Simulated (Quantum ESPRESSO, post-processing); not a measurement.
# Complex bands of CsSnBr3 (cubic perovskite type) under compression and tension, part 4 of 4

Aim: the equilibrium lattice constant of CsSnBr3 (cubic perovskite type), and how gap and tunnelling decay along [001] change around it.

Quantum ESPRESSO 7.5; plane-wave DFT, PBE, GBRV ultrasoft pseudopotentials.

So far. Step 6 (Ground state, a = 5.975 Å): The run needed 8 iterations to bring the estimated error under 1e-09 Ry.

## Step 10: Self-consistent run, a = 6.334 Å

Input file a4.scf.in:

```
&control
  prefix = 'a4.scf'
  outdir = './out'
  pseudo_dir = './pseudo'
  calculation = 'scf'
  tprnfor = .true.
/
&system
  ibrav = 0
  nat = 5
  ntyp = 3
  ecutwfc = 40
  ecutrho = 200
  occupations = 'fixed'
  nbnd = 26
/
&electrons
  conv_thr = 1e-09
  mixing_beta = 0.6
  electron_maxstep = 120
/
ATOMIC_SPECIES
  Cs  132.9055  cs_pbe_v1.uspp.F.UPF
  Br  79.9040  br_pbe_v1.4.uspp.F.UPF
  Sn  118.7100  sn_pbe_v1.4.uspp.F.UPF
CELL_PARAMETERS angstrom
  6.33400000000000 0.00000000000000 0.00000000000000
  0.00000000000000 6.33400000000000 0.00000000000000
  0.00000000000000 0.00000000000000 6.33400000000000
ATOMIC_POSITIONS crystal
  Cs  0.000000000000 0.000000000000 0.000000000000
  Br  0.500000000000 0.500000000000 0.000000000000
  Sn  0.500000000000 0.500000000000 0.500000000000
  Br  0.500000000000 0.000000000000 0.500000000000
  Br  0.000000000000 0.500000000000 0.500000000000
K_POINTS automatic
  6 6 6 0 0 0
```

The run is started by

```
OMP_NUM_THREADS=1 mpirun -n 4 pw.x -nk 4 -in a4.scf.in > a4.scf.out
```

What it wrote:

```text
[banner, memory and clock lines left out]
Program PWSCF v.7.5 starts
[...]
Message from routine setup:
[...]
number of electrons       =        44.00
     number of Kohn-Sham states=           26
     kinetic-energy cutoff     =      40.0000  Ry
     charge density cutoff     =     200.0000  Ry
[...]
number of k points=    20
[...]
Dense  grid:    81793 G-vectors     FFT dimensions: (  54,  54,  54)
[...]
Starting wfcs are   34 randomized atomic wfcs
[...]
estimated scf accuracy    <       0.26682650 Ry
[...]
estimated scf accuracy    <       0.05107585 Ry
[...]
estimated scf accuracy    <       0.00269518 Ry
[...]
estimated scf accuracy    <       0.00024742 Ry
[...]
estimated scf accuracy    <       0.00001073 Ry
[...]
estimated scf accuracy    <       0.00000056 Ry
[...]
estimated scf accuracy    <       0.00000011 Ry
[...]
estimated scf accuracy    <       0.00000001 Ry
[...]
highest occupied, lowest unoccupied level (ev):     1.3470    2.7929
!    total energy              =    -363.26630796 Ry
     estimated scf accuracy    <          9.0E-10 Ry
[...]
one-electron contribution =    -145.82326501 Ry
     hartree contribution      =      88.75521355 Ry
     xc contribution           =    -151.39139340 Ry
     ewald contribution        =    -154.80686310 Ry
     convergence has been achieved in   9 iterations
[...]
Total force =     0.000000     Total SCF correction =     0.000000
[...]
```

Wall time 14 s (4 MPI ranks of Intel Xeon 6975P-C (Granite Rapids), shared host); peak memory 0.69 GiB; 56 s of CPU time.

Read from the output:

```
free energy                          : -4942.4899 eV
valence top, on the run's zero       : 1.347 eV
conduction bottom, on the run's zero : 2.793 eV
gap by band count                    : 1.446 eV
```

## Step 11: Complex band structure, a = 6.334 Å

Input file a4.cbs.in:

```
&inputcond
  outdir = './out'
  prefixl = 'a4.scf'
  band_file = 'a4.cbs'
  ikind = 0
  ewind = 4.0
  epsproj = 1e-05
  nz1 = 7
  energy0 = 5.98
  denergy = -0.23
/
3
  0.00000000 0.00000000 1.00000000
  0.50000000 0.00000000 1.00000000
  0.50000000 0.50000000 1.00000000
31
```

The run is started by

```
OMP_NUM_THREADS=1 mpirun -n 4 pwcond.x -in a4.cbs.in > a4.cbs.out
```

What it wrote:

```text
[banner, memory and clock lines left out]
Program PWCOND v.7.5 starts
[citation notice left out]

[...]
./out/a4.scf.save/

     IMPORTANT: XC functional enforced from input :
     Exchange-correlation= PBE
                           (   1   4   3   4   0   0   0)
     Any further DFT definition will be discarded
     Please, verify this is what you really want

     Reading collected, re-writing distributed wavefunctions

===== INPUT FILE containing the left lead =====

     GEOMETRY:

     lattice parameter (alat)  =      11.9695  a.u.
[...]
-0.2154010   0.0000000   5.7500000
  -0.2154010   0.0000000   5.7500000
  -0.3544520   0.0000000   5.7500000
[... further energies and points left out ...]
---  E-Ef =   -0.6900000  k =    0.5000000   0.5000000
---  ie =         30  ik =          3
 Nchannels of the left tip =            0
 Right moving states:
   k1(2pi/a)   k2(2pi/a)   E-Ef (eV)
 Left moving states:
   k1(2pi/a)   k2(2pi/a)   E-Ef (eV)

---  E-Ef =   -0.9200000  k =    0.5000000   0.5000000
---  ie =         31  ik =          3
 Nchannels of the left tip =            0
 Right moving states:
   k1(2pi/a)   k2(2pi/a)   E-Ef (eV)
 Left moving states:
   k1(2pi/a)   k2(2pi/a)   E-Ef (eV)

[...]
```

Run time: 8.5 min. Hardware: 4 MPI ranks; peak memory 0.61 GiB; 34 min of CPU time.

Numbers from this step:

| Quantity | Value |
| --- | --- |
| peak of the smallest κ at (1/2, 0) | 0.15 Å⁻¹ |
| peak of the smallest κ at (1/2, 1/2) | 0.108 Å⁻¹ |

K across = (0, 0) in the cell's reciprocal vectors; values within 0.0025 1/Å of each other count once, columns are sorted by size at each energy, a dash where no further value was kept. Im kz of the slowest decaying states against energy, zero at the highest filled level of the SCF mesh:

```
energy (eV)  decay 1 (Å⁻¹)  decay 2 (Å⁻¹)  decay 3 (Å⁻¹)
      -0.92          0.102          0.383          0.411
      -0.69           0.14          0.429          0.478
      -0.46           0.16          0.456          0.524
      -0.23          0.172          0.471          0.557
       0.00          0.179          0.479          0.581
       0.23          0.181          0.482            0.6
       0.46          0.181          0.481          0.602
       0.69          0.176          0.475          0.602
       0.92          0.169          0.467          0.599
       1.15          0.157          0.456          0.593
       1.38          0.141          0.442          0.586
       1.61          0.119          0.425          0.576
       1.84          0.085          0.405          0.565
       2.07          0.382          0.552          0.634
       2.30          0.354          0.537          0.629
       2.76          0.283            0.5          0.581
       2.99          0.234          0.479          0.553
       3.22          0.166          0.455          0.523
       3.45          0.428          0.491           0.58
       3.68          0.036          0.397          0.454
       3.91          0.361          0.413          0.425
       4.14          0.254          0.319          0.366
       4.37          0.265          0.307          0.528
       4.60          0.059          0.148           0.19
       4.83          0.084          0.132          0.198
       5.06          0.104          0.145          0.185
       5.29          0.029          0.126          0.164
       5.52          0.141           0.18          0.473
       5.75          0.145          0.166          0.192
       5.98          0.084          0.175           0.19
```

## Step 12: The series side by side

Energy, gap and decay by lattice constant:

```
a (Å)  energy over the lowest (eV a cell)  gap on the mesh (eV)  slowest κ at mid-gap (1/Å)  at k across  peak of κ at the zone centre (1/Å)
5.796                               0.015                  0.39                       0.025   (1/2, 1/2)                                   -
5.975                               0.000                  0.84                       0.061   (1/2, 1/2)                                   -
6.155                               0.165                  1.19                       0.086   (1/2, 1/2)                                   -
6.334                               0.457                  1.45                       0.107   (1/2, 1/2)                                   -
```

## Step 13: The arithmetic

Through 10 Å of barrier T ∝ exp(−2κd) is exp(−20 × 0.025) = 0.61 at a = 5.796 Å and exp(−20 × 0.107) = 0.12 at 6.334 Å, interfaces aside.

## Step 14: Outcome

| Property | Result |
| --- | --- |
| lattice constant of least energy | 5.896 Å |
| at a = 5.796 Å: gap, slowest decay at mid-gap | 0.39 eV, 0.025 1/Å |
| at a = 5.975 Å: gap, slowest decay at mid-gap | 0.84 eV, 0.061 1/Å |
| at a = 6.155 Å: gap, slowest decay at mid-gap | 1.19 eV, 0.086 1/Å |
| at a = 6.334 Å: gap, slowest decay at mid-gap | 1.45 eV, 0.107 1/Å |

In words: At a = 5.975 Å, the point nearest the energy minimum, the gap is 0.84 eV and the slowest state decays with κ = 0.061 1/Å at mid-gap (PBE, GBRV ultrasoft). A third-order Birch-Murnaghan fit puts the least energy at a = 5.896 Å. As the lattice grows from 5.80 to 6.33 Å the gap rises (0.39 to 1.45 eV) and the slowest decay at mid-gap rises (0.025 to 0.107 1/Å). Of the three points across the current, the slowest decay belongs to (1/2, 1/2) throughout. In a two-band model κ at mid-gap is 0.5123 √(m* E_g/4) with m* in electron masses; the values here ask for m* of 0.02 to 0.12, while κ/E_g runs from 0.064 to 0.074 1/(Å eV). κ at mid-gap is interpolated between grid points. Where the gap is indirect this mass is a fitting number, not a band mass. 1 of the lattice constants gave no usable decay constant. The cubic structure is imposed; its stability was not tested, and many such compounds tilt or take other structures. Only three points across the current were solved, and the gap is that of the SCF mesh. A semilocal gap is too small, and so are decay constants deep inside it. Spin-orbit coupling is left out; depending on the atoms that carry the levels of interest, it can split and shift them by tens to hundreds of meV.

[Logs are printed without paths, hosts, clocks, repeated set-up lines and the standing remarks that a program may print on its own settings, such as how far it seeks lower states.]

[Hosts, paths, dates, database ids (printed as entryN), source tags and the programs' standing remarks are cut or masked in the printed files.]

[Maps of the electrostatic potential energy from the unnamed code leave out the sawtooth potential of an applied field or a dipole correction, so their vacuum need not be flat; planar profiles and work functions include it.]
